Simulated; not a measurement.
# Photoemission of Ge(111) with CH3, part 2 of 4

Wanted: the XPS lines and the band structure of Ge(111) with CH3.

DFT, PBE, plane-wave PAW, default files, scalar-relativistic.

So far, gap on the k-mesh (eV): step 2 (relaxing the atoms) 0.563.

## Step 3: Bands by layer

This is the main run. States are solved along the surface zone's path and weighed by where they lie along the normal, since photoemission sees the top layers. The cell holds 4 small cells, so the bands are unfolded.

Input file input.yaml:

```yaml
crystal:
  lattice:
    - [8.004448763, 0.0, 0.0]
    - [4.0022243815, 6.9320559721, 0.0]
    - [0.0, 0.0, 25.1725556781]
  atoms:
    - { symbol: H, position: [0.1140966285, 0.025483471, 0.7295751041] }
    - { symbol: H, position: [0.8606788451, 0.1139999205, 0.7296102065] }
    - { symbol: H, position: [0.0255780488, 0.8605795025, 0.729596276] }
    - { symbol: H, position: [0.6140966285, 0.025483471, 0.7295751041] }
    - { symbol: H, position: [0.3606788451, 0.1139999205, 0.7296102065] }
    - { symbol: H, position: [0.5255780488, 0.8605795025, 0.729596276] }
    - { symbol: H, position: [0.1140966285, 0.525483471, 0.7295751041] }
    - { symbol: H, position: [0.8606788451, 0.6139999205, 0.7296102065] }
    - { symbol: H, position: [0.0255780488, 0.3605795025, 0.729596276] }
    - { symbol: H, position: [0.6140966285, 0.525483471, 0.7295751041] }
    - { symbol: H, position: [0.3606788451, 0.6139999205, 0.7296102065] }
    - { symbol: H, position: [0.5255780488, 0.3605795025, 0.729596276] }
    - { symbol: C, position: [9.47221e-05, 2.50997e-05, 0.7146841056] }
    - { symbol: C, position: [0.5000947221, 2.50997e-05, 0.7146841056] }
    - { symbol: C, position: [9.47221e-05, 0.5000250997, 0.7146841056] }
    - { symbol: C, position: [0.5000947221, 0.5000250997, 0.7146841056] }
    - { symbol: Ge, position: [5.83107e-05, 1.82105e-05, 0.6350755596] }
    - { symbol: Ge, position: [0.5000583107, 1.82105e-05, 0.6350755596] }
    - { symbol: Ge, position: [5.83107e-05, 0.5000182105, 0.6350755596] }
    - { symbol: Ge, position: [0.5000583107, 0.5000182105, 0.6350755596] }
    - { symbol: Ge, position: [0.8333861638, 0.3333513703, 0.6019370874] }
    - { symbol: Ge, position: [0.3333861638, 0.3333513703, 0.6019370874] }
    - { symbol: Ge, position: [0.8333861638, 0.8333513703, 0.6019370874] }
    - { symbol: Ge, position: [0.3333861638, 0.8333513703, 0.6019370874] }
    - { symbol: Ge, position: [0.8333728292, 0.333337369, 0.5038108473] }
    - { symbol: Ge, position: [0.3333728292, 0.333337369, 0.5038108473] }
    - { symbol: Ge, position: [0.8333728292, 0.833337369, 0.5038108473] }
    - { symbol: Ge, position: [0.3333728292, 0.833337369, 0.5038108473] }
    - { symbol: Ge, position: [0.1667013291, 0.1666703867, 0.4702161334] }
    - { symbol: Ge, position: [0.6667013291, 0.1666703867, 0.4702161334] }
    - { symbol: Ge, position: [0.1667013291, 0.6666703867, 0.4702161334] }
    - { symbol: Ge, position: [0.6667013291, 0.6666703867, 0.4702161334] }
    - { symbol: Ge, position: [0.166666667, 0.166666667, 0.37210964] }
    - { symbol: Ge, position: [0.666666667, 0.166666667, 0.37210964] }
    - { symbol: Ge, position: [0.166666667, 0.666666667, 0.37210964] }
    - { symbol: Ge, position: [0.666666667, 0.666666667, 0.37210964] }
    - { symbol: Ge, position: [0.0, 0.0, 0.33965562] }
    - { symbol: Ge, position: [0.5, 0.0, 0.33965562] }
    - { symbol: Ge, position: [0.0, 0.5, 0.33965562] }
    - { symbol: Ge, position: [0.5, 0.5, 0.33965562] }
    - { symbol: H, position: [0.0, 0.0, 0.278080624] }
    - { symbol: H, position: [0.5, 0.0, 0.278080624] }
    - { symbol: H, position: [0.0, 0.5, 0.278080624] }
    - { symbol: H, position: [0.5, 0.5, 0.278080624] }
kpoints:
  mp_grid: { grid: [3, 3, 1] }
scf:
  occupations: { method: fermi_dirac, width: 0.02 }
  n_extra_bands: 41
hamiltonian:
  xc: pbe
  pseudopotentials: { kind: paw }
output:
  forces: true
  write_potential: true
  volumetric_format: []
  dos:
    projected:
      site_lists:
        adsorbate: [12, 0, 1, 2, 13, 3, 4, 5, 14, 6, 7, 8, 15, 9, 10, 11]
        layer_1: [16, 17, 18, 19]
        layer_2: [20, 21, 22, 23]
        layer_3: [24, 25, 26, 27]
        middle: [28, 29, 30, 31]
        other_layers: [32, 33, 34, 35, 36, 37, 38, 39, 40, 41, 42, 43]
    de: 0.05
    e_range: [-30, 12]
    method: { smearing: { sigma: 0.12, scheme: gaussian } }
  eigenstates:
    kpoints:
      - [0.33333333, -0.33333333, 0.0]
      - [0.25, -0.375, 0.0]
      - [0.16666667, -0.41666667, 0.0]
      - [0.08333333, -0.45833333, 0.0]
      - [0.0, 0.5, 0.0]
      - [-0.08333333, 0.45833333, 0.0]
      # [... 29 more points ...]
      - [0.25, 0.5, 0.0]
      - [0.29166667, -0.41666667, 0.0]
    e_range: [-8.0, 6.0]
    unfold:
      supercell_matrix: [[2, 0, 0], [0, 2, 0], [0, 0, 1]]
      layers:
        axis: 3
        edges: [0.119177, 0.384579, 0.392739, 0.614951, 0.618504, 0.88851]
efield:
  axis: 3
  dipole_correction: true
```

Run with:

```console
$ dft run input.yaml --threads 8 --pin off --max-ram 22528MiB --backend cpu --events-out ev --progress --plain --runs-dir out
```

Numbers of over 12 decimals in the logs are rounded to 6 here.

The program printed:

```text
[...]
Crystal: 44 atoms, lattice volume = 1396.757 Å³
Basis set: ecut = 420 eV, 27271 PW (Γ), exchange–correlation on 108×108×360 points (8 copies of the dense FFT grid, shifted against one another)
Bands: 225, of which v1, the nominal top of the filled ones, is band 184 counted from 1 (183 counted from 0)
Symmetry: 4 space group operations
[...]
k-points: 5 of 9 (time reversal used)
[...]
SCF iter   1: F=—  HF=-104338.005371 eV  |F-HF|=—  |Δ(HF+E_count)|=         —  Δρ=1.92e-3  dr2=3.50e-1  ethr=1.77e-3  p=0.338 e·Å  D=4.38e-2 V/Å  ΔV_dip=-1.10 eV  dr2_dipole=4.66e-2  V_vac-E_F(+/−)=3.09/4.18 eV  ⟨swp⟩=6.2  Hψ=4287  notcnv=0  defer=22
[...]
SCF iter  10: F=-104337.949449 eV  HF=-104337.949449 eV  |F-HF|=1.27e-8  |Δ(HF+E_count)|=   4.23e-8  Δρ=1.13e-6  dr2=1.93e-8  ethr=2.72e-11  p=0.225 e·Å  D=2.91e-2 V/Å  ΔV_dip=-0.73 eV  dr2_dipole=2.40e-10  V_vac-E_F(+/−)=3.28/4.01 eV  ⟨swp⟩=16.8  Hψ=9036  notcnv=0
SCF 1 converged in 10 iterations: F = -104337.949449 eV  dr2 = 1.93e-8
[...]
NSCF: frozen V_eff on 37 k-points
efield: sawtooth ramp at fractional position 0.9538 (kept from the solve that this one continues, or follows in the run), width 0.1000; the density the first Hamiltonian is built on has a dipole p = 0.225 e·Å; the dipole correction subtracts the counter field D = 2.91e-2 V/Å, which shifts the + side's vacuum level by -0.73 eV against the − side's; the planar-averaged density in the ramp window peaks in size at 3.1e-5 e/Å³
[...]
SCF converged after 10 iterations
Free energy (F): -104337.949449 eV
[...]
Internal energy: -104337.949448 eV  (E = F + TS)
E sigma→0 (E₀):  -104337.949449 eV
Entropy (-TS):   -0.000000 eV (-0.000 meV/atom)
Fermi energy:    1.658755 eV
Dipole field:    D = 0.029112 V/Å  (p = 0.224716 e·Å, saw-weighted, corrected)
Work function:   Φ+ = 3.2794 eV   Φ− = 4.0122 eV
[...]
--- Forces (eV/Å), atoms counted from 1 ---
  atom   1  H      0.00422763    -0.00168274    -0.00036173
  atom   2  H     -0.00063194     0.00417740    -0.00172721
  atom   3  H     -0.00318527    -0.00275429    -0.00087244
  atom   4  H      0.00422763    -0.00168274    -0.00036173
  atom   5  H     -0.00063194     0.00417740    -0.00172721
  atom   6  H     -0.00318527    -0.00275429    -0.00087244
  atom   7  H      0.00422763    -0.00168274    -0.00036173
  atom   8  H     -0.00063194     0.00417740    -0.00172721
  atom   9  H     -0.00318527    -0.00275429    -0.00087244
  atom  10  H      0.00422763    -0.00168274    -0.00036173
  atom  11  H     -0.00063194     0.00417740    -0.00172721
  atom  12  H     -0.00318527    -0.00275429    -0.00087244
  atom  13  C     -0.00008326    -0.00008449     0.00756774
  atom  14  C     -0.00008326    -0.00008449     0.00756774
  atom  15  C     -0.00008326    -0.00008449     0.00756774
  atom  16  C     -0.00008326    -0.00008449     0.00756774
  atom  17  Ge    -0.00076098     0.00035225     0.00230111
  atom  18  Ge    -0.00076098     0.00035225     0.00230111
  atom  19  Ge    -0.00076098     0.00035225     0.00230111
  atom  20  Ge    -0.00076098     0.00035225     0.00230111
  atom  21  Ge     0.00021103    -0.00012432     0.00816240
  atom  22  Ge     0.00021103    -0.00012432     0.00816240
  atom  23  Ge     0.00021103    -0.00012432     0.00816240
  atom  24  Ge     0.00021103    -0.00012432     0.00816240
  atom  25  Ge    -0.00016970     0.00009805     0.00450374
  atom  26  Ge    -0.00016970     0.00009805     0.00450374
  atom  27  Ge    -0.00016970     0.00009805     0.00450374
  atom  28  Ge    -0.00016970     0.00009805     0.00450374
  atom  29  Ge     0.00009525    -0.00003404    -0.00331825
  atom  30  Ge     0.00009525    -0.00003404    -0.00331825
  atom  31  Ge     0.00009525    -0.00003404    -0.00331825
  atom  32  Ge     0.00009525    -0.00003404    -0.00331825
  atom  33  Ge     0.00031582     0.00005450    -0.06537726
  atom  34  Ge     0.00031582     0.00005450    -0.06537726
  atom  35  Ge     0.00031582     0.00005450    -0.06537726
  atom  36  Ge     0.00031582     0.00005450    -0.06537726
  atom  37  Ge    -0.00011630    -0.00001877     0.14062284
  atom  38  Ge    -0.00011630    -0.00001877     0.14062284
  atom  39  Ge    -0.00011630    -0.00001877     0.14062284
  atom  40  Ge    -0.00011630    -0.00001877     0.14062284
  atom  41  H      0.00009765     0.00001624    -0.09152372
  atom  42  H      0.00009765     0.00001624    -0.09152372
  atom  43  H      0.00009765     0.00001624    -0.09152372
  atom  44  H      0.00009765     0.00001624    -0.09152372
  max |Σ_I F_I| component: 9.11e-5 eV/Å
--- Band table (eV; the first three rows and the last of 5) ---
  k-point 0: bands = [... 180 lower, 0.8557, 0.8559, 1.3702, 1.3702, 1.9335, 2.1433, 2.2734, 2.4192, ... 37 higher]
  k-point 1: bands = [... 180 lower, -0.0080, 0.2053, 0.3405, 0.9073, 2.6089, 2.6375, 3.0342, 3.0833, ... 37 higher]
  k-point 2: bands = [... 180 lower, -0.0080, 0.2053, 0.3406, 0.9074, 2.6089, 2.6376, 3.0342, 3.0834, ... 37 higher]
  k-point 4: bands = [... 180 lower, -0.6506, 0.0204, 0.0207, 0.0207, 3.6586, 3.6587, 3.6587, 3.7155, ... 37 higher]
```

It took 7.3 min on 8 threads of Arm Neoverse V2, shared host; peak memory 16 GiB.

In the SCF lines HF is the Harris–Foulkes energy and dr2 the Hartree energy of the density residual, in eV; the loop may stop once dr2 is under the threshold and the program's other checks hold. Hψ counts applications of the Hamiltonian.

Numbers from this step:

```
Fermi energy                                   : 1.659 eV
zero of energy                                 : valence-band maximum
share of occupied states in no projected shell : 0.0023 of the occupied states in the window
```

A(k,E), total over k along the path and E. Zero: valence-band maximum.

Values in eV⁻¹, 12 rows by 16 columns, each cell a mean:
```
2.30 2.79 4.22 3.30 3.13 4.28 4.42 4.47 4.46 3.01 2.59 2.48 2.30 2.19 2.85 2.45
0.59 1.02 1.66 3.46 3.56 3.43 3.93 3.77 2.75 2.00 1.51 1.17 1.22 1.37 1.76 0.61
2.25 1.92 1.80 1.90 2.81 2.82 1.35 1.70 2.84 1.83 1.45 1.35 1.23 2.43 1.92 2.25
0.15 0.16 0.16 0.18 0.27 1.24 2.30 2.26 0.95 1.41 1.99 2.31 2.44 1.08 0.22 0.15
0.07 0.08 0.10 0.13 0.22 0.80 2.46 1.58 0.66 0.26 0.23 0.24 0.24 0.14 0.09 0.07
0.10 0.13 0.26 0.70 1.84 3.07 3.63 3.56 2.40 1.64 1.05 0.69 0.49 0.21 0.13 0.10
1.05 1.06 1.26 2.39 2.41 2.40 1.10 1.65 2.45 2.22 2.47 2.38 2.39 1.93 1.20 1.05
1.94 2.42 3.11 2.02 2.03 0.59 0.20 0.24 1.27 1.78 1.38 1.73 1.90 2.50 2.44 1.95
3.18 2.84 1.94 1.58 0.92 0.93 0.91 0.92 0.94 1.17 1.70 1.73 1.77 1.89 2.69 3.17
0.49 0.35 0.36 0.91 0.65 0.44 0.51 0.48 0.44 0.94 0.59 0.34 0.31 0.30 0.34 0.48
0.93 1.09 1.83 2.09 2.42 2.41 2.33 2.36 2.43 2.25 2.03 1.45 1.05 1.04 0.99 0.93
1.40 1.91 1.72 1.47 1.06 0.95 0.93 0.94 0.98 1.26 1.59 1.80 1.74 1.72 1.63 1.33
```
Columns: k along the path (Å⁻¹) from 0 to 2.48; rows upwards: E (eV) from -7.41 to 4.64.

A(k,E), top over k along the path and E. Zero: valence-band maximum.

Ten even steps from '_' (0.02 eV⁻¹) to '@' (2.61 eV⁻¹), each cell a mean:
```
------++++==::::::------::--------::::::::::::::....::------
__....::==++==--------========----::::----::::::::::::::..__
__________..====------======----------::::............______
__............------::::::::::::::::....____________......__
................::--::::::::::::::..____..________..........
__________________..::..__..::::::::::......::::::..________
______________________..::::..________............__________
________________________....________________________________
______________________..::....______________________________
__________________....::::::::....__________________________
______________..::::::::....::::........____________________
________......::....................::::............________
......____..::......__________....______......::............
......::::::......______________..........______............
::::::::........__________________..................::::::::
----::::::::..____..............____....::::::::::::::::----
________________..______________....________________________
____________....________..__________..______________________
________..::::--==**%%@@@@@@%%##++==----::..........________
======++++++**##%%##++------==**####**++++++======++++======
++++++++++++==--..______________..::====----==========++++++
..::::::::......__________________......::::::..............
```
Columns: k along the path (Å⁻¹) from 0 to 2.48; rows upwards: E (eV) from -7.41 to 4.64.

A(k,E), middle over k along the path and E. Zero: valence-band maximum.

Ten even steps from '_' (0.04 eV⁻¹) to '@' (2.49 eV⁻¹), each cell a mean:
```
==--==##**++++==--==**--::--==++++--============--..--++++==
....::::++##==----==**%%@@@@######==::::::::::--==++====....
______....--**++----++**####**++--::::::::::::::::::--::____
--==========**%%@@##++==--------::::----..________..++====--
##******++++====++##--::::::--====::....--::....::++++++**##
________________..::**::__..++**++**++==--==++++##**::..____
____________________::++==++--..__..::==++******==__________
______________________::++--________________________________
____________________::==**++--..____________________________
________________..--==++****==----::..______________________
__________..::--++++##%%%%%%%%**==------::::....____________
____..::--::--****++++++::--********++++==------==::..______
++==--::::==**==--==--______::====----==++++++++====++====++
----==**%%##==--==--__________..--------========++++====----
----==++--::::--::______________..--::....::----====++==----
++++++====--::......::::..::::::....::::::::::::::::==++++++
----::..______..::..____________..::____....________..::----
____________::..__________________..::______________________
__________::..______............____..::____________________
______..::..........____________........::..________________
____..::......________________________....::........________
..::::::....::::::::::::::::::::::::::....::----------::....
```
Columns: k along the path (Å⁻¹) from 0 to 2.48; rows upwards: E (eV) from -7.41 to 4.64.

A(k,E), bottom over k along the path and E. Zero: valence-band maximum.

Ten even steps from '0' (0.02 eV⁻¹) to '9' (2.07 eV⁻¹), each cell a mean:
```
544554455653234663444333213555
122346444479998664332222343321
000012443345555421111111112100
111122356432222222210000012111
322222223421111331111100132223
000000000142013333322333431000
000000000013342000123333200000
000000000001320000000000000000
000000000012331100000000000000
000000000235663211000000000000
000000123444345433211100000000
000111143332123323443222210000
111012421320001321122333322111
111244213200000131111111232111
233431132000000013211111124432
766444410111111101333233334567
222111001000000011012222222222
000000000000000000000000000000
000000000111111110000000000000
000000111111111111110000000000
000111100000000000011100000000
011111111111111111111111111100
```
Columns: k along the path (Å⁻¹) from 0 to 2.48; rows upwards: E (eV) from -7.41 to 4.64.

Peaks of A(k,E) at the labelled points: for each region the eleven nearest the zero at most, each over 6 % of that point's highest, less those above the energy where the solved bands run out; weight and spread sum the levels within three half widths or 0.3 eV, so near peaks share levels. Peaks of the spectral function, the first 40 of 110 rows:

```
point  weight on  E (eV)  A (1/eV)  weight near the peak  rms spread of levels (eV)
    K      total   -6.79     2.433                     1                          0
    K      total   -6.25      2.37                     1                          0
    K      total   -4.33     2.788                     2                      0.186
    K      total   -3.81     4.699                     3                      0.116
    K      total   -3.15     2.665                     1                          0
    K      total   -2.39     4.329                     2                      0.023
    K      total    2.39      5.85                     3                      0.048
    K      total    4.41      4.27                     3                      0.127
    K        top   -6.79     2.259                 0.987                          0
    K        top   -6.25      2.12                 0.922                          0
    K        top   -3.79     1.355                 0.721                      0.072
    K        top   -3.15     0.861                 0.347                          0
    K        top   -2.37     0.729                 0.324                      0.018
    K        top    2.39     0.924                 0.468                      0.047
    K        top    4.49     1.169                 0.819                      0.136
    K     middle   -6.25     0.213                 0.075                          0
    K     middle   -4.33     1.626                 0.833                      0.146
    K     middle   -3.81     1.705                 0.897                      0.093
    K     middle   -3.15     1.217                 0.464                          0
    K     middle   -2.39     2.744                 1.288                      0.023
    K     middle    2.39     3.541                  1.83                      0.049
    K     middle    4.41     1.439                 1.031                      0.131
    K     bottom   -3.95     1.961                 1.487                      0.216
    K     bottom   -3.71     1.454                  1.25                      0.136
    K     bottom   -3.15     0.531                 0.171                          0
    K     bottom   -2.41     0.796                 0.358                      0.019
    K     bottom    2.37     1.254                 0.632                      0.046
    K     bottom    4.39     1.634                  1.07                      0.115
    Γ      total   -5.67     5.732                     3                      0.055
    Γ      total   -3.87      2.22                     1                          0
    Γ      total   -1.45       2.7                     1                          0
    Γ      total   -0.97     5.024                     2                          0
    Γ      total   -0.51     5.174                     2                          0
    Γ      total   -0.01     5.009                     2                          0
    Γ      total    0.81     4.431                     3                       0.14
    Γ      total    2.21     2.511                     1                          0
    Γ      total    3.11      6.96                     3                      0.015
    Γ      total    3.73     8.034                     5                      0.119
    Γ        top   -3.87     0.722                 0.319                          0
    Γ        top   -1.47     0.582                 0.238                          0
```

The DOS has structure finer than the step of the table below, so its rows give means over 1 eV, whole bins alone (the curve runs from -26.5 to 4.76 eV). Peaks (eV: height): total -24.4: 585; Ge 4p -2.9: 23.3, -2.4: 22.9, -2.0: 21.4, 4.6: 19.8; Ge 4s -10.4: 12.8, -9.8: 12.3, -9.1: 9.64, -7.5: 9.79; C 2p -6.5: 7.69, -6.0: 12.5, -3.8: 4.59; H 1s -13.4: 6.89, -6.5: 5.27, -6.0: 7.69, -4.1: 4.69.

DOS against E, zero at the valence-band maximum; means over each step; values in states/eV/cell:

```
E (eV)  total   Ge 4p   Ge 4s     C 2p     H 1s     C 2s    Ge 3d
   -26      0       0       0        0        0        0        0
   -25    103  0.0545  0.0246  0.00713  0.00760  0.00526      103
   -24    137  0.0661  0.0325  0.00795   0.0116  0.00520      136
   -23      0       0       0        0        0        0        0
   -22      0       0       0        0        0        0        0
   -21      0       0       0        0        0        0        0
   -20      0       0       0        0        0        0        0
   -19      0       0       0        0        0        0        0
   -18      0       0       0        0        0        0        0
   -17      0       0       0        0        0        0        0
   -16      0       0       0        0        0        0        0
   -15      0       0       0        0        0        0        0
   -14   4.36   0.234   0.387  0.00670     1.53     2.14  0.00498
   -13   3.64   0.195   0.241  0.00471     1.30     1.85  0.00484
   -12   2.03   0.297    1.65   0.0118   0.0471   0.0168        0
   -11   7.46    1.65    5.35    0.106    0.225   0.0797  0.00549
   -10   10.4    2.59    7.19    0.168    0.293   0.0654   0.0127
    -9   4.40    1.16    2.79    0.143    0.250   0.0242  0.00592
    -8   7.47    2.48    4.07    0.461    0.383   0.0187  0.00971
    -7   13.8    3.87    4.49     3.04     2.23   0.0120   0.0128
    -6   15.5    1.94    2.13     6.88     4.37   0.0146   0.0102
    -5   1.45   0.545   0.621    0.164    0.111   1.8e-4  0.00232
    -4   15.0    10.2    1.00     1.79     1.75   0.0370   0.0166
    -3   16.5    14.0   0.683    0.939    0.661   0.0387   0.0182
    -2   17.3    15.8   0.528    0.439    0.426   0.0372   0.0222
    -1   7.27    6.74  0.0639    0.167    0.216   0.0287   0.0119
     0   1.55    1.49  0.0373  0.00169  0.00852   3.6e-4  0.00276
     1   4.89    2.43    1.96   0.0929    0.116   0.0298  0.00482
     2   16.2    9.34    4.52    0.257    0.524    0.232   0.0143
     3   16.8    9.46    3.13    0.284    0.884    0.399   0.0121
     4   25.7    13.7    2.01    0.553     1.92    0.472   0.0178
```

[end of part 2 of 4]

[Logs are printed without paths, hosts, clocks, repeated set-up lines and the standing remarks that a program may print on its own settings, such as how far it seeks lower states.]

[Hosts, paths, dates, database ids (printed as entryN), source tags and the programs' standing remarks are cut or masked in the printed files.]

[Maps of the electrostatic potential energy from the program leave out the sawtooth potential of an applied field or a dipole correction, so their vacuum need not be flat; work functions include it.]
